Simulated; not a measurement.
# From PBEsol to G0W0: CF/CF (chair bilayer), part 2 of 2

Aim: the quasiparticle gap of CF/CF (chair bilayer), starting from PBEsol.

PBEsol, then G0W0 on it, plane waves, PAW. Known limits of the many-body steps: not at the basis limit; coarse mesh for a sheet.

So far. Step 3 (Bands along the symmetry lines): The gap is direct, at Γ.

## (4) The quasiparticle correction

G0W0 replaces the xc potential by the self-energy, built once from these orbitals. Only a window of levels is corrected, while the sums run over the empty bands that the input names. This step takes PAW set soft_1 files.

This step: G0W0 on PBEsol, plane waves, PAW; PAW set soft_1.

input.yaml

```yaml
crystal:
  lattice:
    - [2.5775055562, 0.0, 0.0]
    - [-1.2887527781, 2.2321852901, 0.0]
    - [0.0, 0.0, 41.4]
  atoms:
    - { symbol: C, position: [0.3333333333, 0.6666666667, 0.435123484] }
    - { symbol: C, position: [0.6666666667, 0.3333333333, 0.4232093919] }
    - { symbol: F, position: [0.3333333333, 0.6666666667, 0.4680511874] }
    - { symbol: F, position: [0.6666666667, 0.3333333333, 0.3902742307] }
    - { symbol: C, position: [0.6666666667, 0.3333333333, 0.5767906081] }
    - { symbol: C, position: [0.0, 0.0, 0.564876516] }
    - { symbol: F, position: [0.6666666667, 0.3333333333, 0.6097257693] }
    - { symbol: F, position: [0.0, 0.0, 0.5319488126] }
  periodic: [true, true, false]
kpoints:
  mp_grid: { grid: [6, 6, 1] }
hamiltonian:
  xc: pbesol
  pseudopotentials: { kind: paw, paw: { folder: soft_1 }, xc_functional: pbe }
scf:
  occupations: { method: fixed }
  convergence: { dr2_threshold: 1.0e-10 }
gw:
  n_empty_bands: 220
  ecut_chi: 55.0
  qp_bands: [v2, c2]
  qp_kpoints: band_edges
  screening: { model: contour_deformation }
```

The run is started by

```bash
$ dft run input.yaml --threads 4 --pin off --max-ram 17510MiB --backend cpu --events-out ev --progress --plain --runs-dir out
```

Numbers of over 12 decimals in the logs are rounded to 6 here.

The log of the run:

```text
[...]
Crystal: 8 atoms, lattice volume = 238.194 Å³
Basis set: ecut = 420 eV, 4765 PW (Γ)
Bands: 30, of which v1, the nominal top of the filled ones, is band 22 counted from 1 (21 counted from 0)
Symmetry: 12 space group operations
[...]
k-points: 7 of 36
[...]
SCF iter   1: F=—  HF=-4186.005769 eV  |F-HF|=—  |Δ(HF+E_count)|=         —  Δρ=6.63e-2  dr2=4.54e0  ethr=3.10e-3  ⟨swp⟩=6.3  Hψ=1156  notcnv=0  defer=40
[...]
SCF iter  11: F=-4184.542914 eV  HF=-4184.542914 eV  |F-HF|=5.73e-11  |Δ(HF+E_count)|=   1.10e-9  Δρ=1.65e-7  dr2=8.66e-11  ethr=1.00e-12  ⟨swp⟩=18.0  Hψ=1646  notcnv=0
SCF 1 converged in 11 iterations: F = -4184.542914 eV  dr2 = 8.66e-11
[...]
G₀W₀ screening: q 1/7
[... further progress lines ...]
SCF converged after 11 iterations
Free energy (F): -4184.542914 eV
[...]
Internal energy: -4184.542914 eV  (E = F + TS)
E sigma→0 (E₀):  -4184.542914 eV
Fermi energy:    -7.568048 eV
[...]
--- Band table (eV; the first three rows and the last of 7) ---
  k-point 0: bands = [... 18 lower, -7.5762, -7.5762, -7.5680, -7.5680, -4.6154, -4.3302, -0.1945, -0.1859, ... 4 higher]
  k-point 1: bands = [... 18 lower, -9.0623, -9.0459, -8.1342, -8.1200, -3.5081, -3.2703, 0.0122 (0.0122°), 0.0891 (0.0891°), ... 4 higher]
  k-point 2: bands = [... 18 lower, -11.0832, -11.0007, -8.8267, -8.8021, -2.5102, -2.4676, 0.6329, 0.8010, ... 4 higher]
  k-point 6: bands = [... 18 lower, -11.3862, -11.3214, -10.7229, -10.7229, 1.4102, 1.4120, 1.4120, 1.4226, ... 4 higher]
  ° read free of the cell's end (the report's vacuum.weakly_bound_levels)
  °? not known for the slab's own: over its row's bound_up_to_ev there, or no deeper under its free states than its continued_xc_part_ev in size
--- G₀W₀: contour deformation, 6 samples at zero and on the imaginary axis and 2 off it, 36 q-points, 220 empty bands' worth ---
  eigenvalues of the whole cell's RPA ε∞ on this k-mesh (on a slab, of 1 + 4πα/V) = 1.1630, 1.6220, 1.6220; static W/v taken at q = 0 is 0.692201
  gw.qp_kpoints: band_edges: 4 of 7 stored k-points solved, in 1 pass; an edge of the gap read off the rows below is read off those points alone
    valence top: of the k-points left out ik 4 came nearest to being solved in a further pass, in band 22 (counted from 1, as in the quasiparticle table): it holds the edge there only if its correction is more favourable than any solved in that band by at least 1.594 eV; those differ by 0.648 eV
    conduction bottom: of the k-points left out ik 4 came nearest to being solved in a further pass, in band 23 (counted from 1, as in the quasiparticle table): it holds the edge there only if its correction is more favourable than any solved in that band by at least 2.575 eV; those differ by 0.148 eV
    ik  band        ε_KS         Σx   Σc(E_QP)       V_xc       Z   E_QP_lin       E_QP  E_QP is
     0    21     -7.5680   -25.6122     3.3426   -21.0446  0.8321    -8.8061    -8.7930  root
     0    22     -7.5680   -25.6122     3.3426   -21.0446  0.8321    -8.8061    -8.7930  root
     0    23     -4.6154   -11.0780    -3.5865   -16.7525  0.8513    -2.4847    -2.5273  root
     0    24     -4.3302   -11.5531    -3.6246   -17.3758  0.8480    -2.0798    -2.1321  root
     1    21     -8.1342   -26.8738     3.7699   -21.6362  0.8276    -9.6229    -9.6018  root
     1    22     -8.1200   -26.9258     3.7762   -21.6813  0.8276    -9.6093    -9.5882  root
     1    23     -3.5081   -11.4814    -3.7058   -17.4065  0.8464    -1.2338    -1.2888  root
     1    24     -3.2703   -11.7808    -3.7619   -17.8555  0.8436    -0.8911    -0.9575  root
     2    21     -8.8267   -28.5006     4.3503   -22.3756  0.8216   -10.6373   -10.6015  root
     2    22     -8.8021   -28.5760     4.3578   -22.4444  0.8217   -10.6114   -10.5758  root
     2    23     -2.5102   -10.3961    -3.9599   -16.5922  0.8434    -0.2152    -0.2740  root
     2    24     -2.4676   -10.3583    -3.9747   -16.5806  0.8431    -0.1597    -0.2199  root
     3    21     -9.0785   -28.9931     4.5438   -22.5744  0.8196   -10.9953   -10.9534  root
     3    22     -9.0495   -29.0755     4.5513   -22.6514  0.8196   -10.9639   -10.9223  root
     3    23     -2.2345    -8.8770    -4.1057   -15.1085  0.8456    -0.0582    -0.1086  root
     3    24     -2.2164    -8.8943    -4.1038   -15.1210  0.8454    -0.0431    -0.0935  root
```

The job ended after 25 s (4 threads of Arm Neoverse V2, shared host; peak memory 1.1 GiB; 94 s of CPU time).

This step gave:

```yaml
bands_summed: 242
plane_waves_in_the_screening_matrix: 249
q_points_in_the_mesh: 36
g0w0_gap_on_the_mesh: 6.266 eV
k_of_the_valence_top: 0, 0, 0
k_of_the_conduction_bottom: 0, 0, 0
starting_gap_on_the_mesh: 2.953 eV
z_at_the_valence_top: 0.8321
z_at_the_conduction_bottom: 0.8513
least_direct_g0w0_gap_on_the_computed_points: 6.266 eV
```

The gap on the mesh goes from 2.95 eV to 6.27 eV, a correction of +3.31 eV. Between the two edge states, bare exchange in place of the xc potential would open the gap by 10.24 eV, and correlation takes back 6.93 eV.

Limits: finite bands, cutoff and mesh; coarse mesh for a sheet. v1 is the top filled band, c1 the lowest empty one. The levels before and after the correction (eV, zero at the valence-band top of each column):

|  | conduction bottom | valence top |
| --- | --- | --- |
| Kohn-Sham | 2.95 | 0.00 |
| G0W0 | 6.27 | 0.00 |

|  | level | occupation | energy (eV) |
| --- | --- | --- | --- |
| Kohn-Sham | Γ v2-v1 | 2 | 0.000 |
| Kohn-Sham | Γ c1 | 0 | 2.953 |
| Kohn-Sham | Γ c2 | 0 | 3.238 |
| G0W0 | Γ v2-v1 | 2 | 0.000 |
| G0W0 | Γ c1 | 0 | 6.266 |
| G0W0 | Γ c2 | 0 | 6.661 |

How the two edges are built up, in eV (the quasiparticle level is the starting level plus Σx plus Σc less Vxc):

| run | edge | start | Σx | Σc | Vxc | Z | QP |
| --- | --- | --- | --- | --- | --- | --- | --- |
| G0W0 | valence top | -7.57 | -25.61 | 3.34 | -21.04 | 0.83 | -8.79 |
| G0W0 | conduction bottom | -4.62 | -11.08 | -3.59 | -16.75 | 0.85 | -2.53 |

## (5) What came out

```
PBEsol gap           : 2.95 eV, direct
G0W0 gap on the mesh : 6.27 eV, from k = Γ to k = Γ
GW settings          : 6×6×1 mesh, 220 empty bands, screening to 55 eV, PAW set soft_1 files
known limits         : not at the basis limit; coarse mesh for a sheet
```

**Reading.** G0W0 changes the gap by +3.31 eV, from 2.95 eV to 6.27 eV on the mesh: the valence edge shifts by −1.22 eV and the conduction edge by +2.09 eV on the run's own scale; in a sheet such absolute shifts are far from their band limit. Z is 0.83 and 0.85 at the edges, as usual for well-defined quasiparticles. The GW step took 25 s, about 8.5 times the 2.9 s of the PBEsol step. The run is at finite bands, cutoff and mesh; with a second rung (110 bands and 30 eV gave 6.64 eV, 242 bands and 55 eV 6.27 eV), a line in one over the bands estimates the limit at 5.96 eV on this mesh. The mesh in the plane is coarse for a sheet; gap and any exciton binding can still move on denser ones.

[Paths, hosts, dates, memory and timing lines, banners, echoed tables and standing remarks are left out of the program output.]

[Logs are printed without paths, hosts, clocks, repeated set-up lines and the standing remarks that a program may print on its own settings, such as how far it seeks lower states.]

[Runs of the session that timed out or met a known fault of the program may be left out.]

[Cells called generated may have been cut or substituted from an entry of the Crystallography Open Database or the Materials Project.]

[Hosts, paths, dates, database ids (printed as entryN), source tags and the programs' standing remarks are cut or masked in the printed files.]
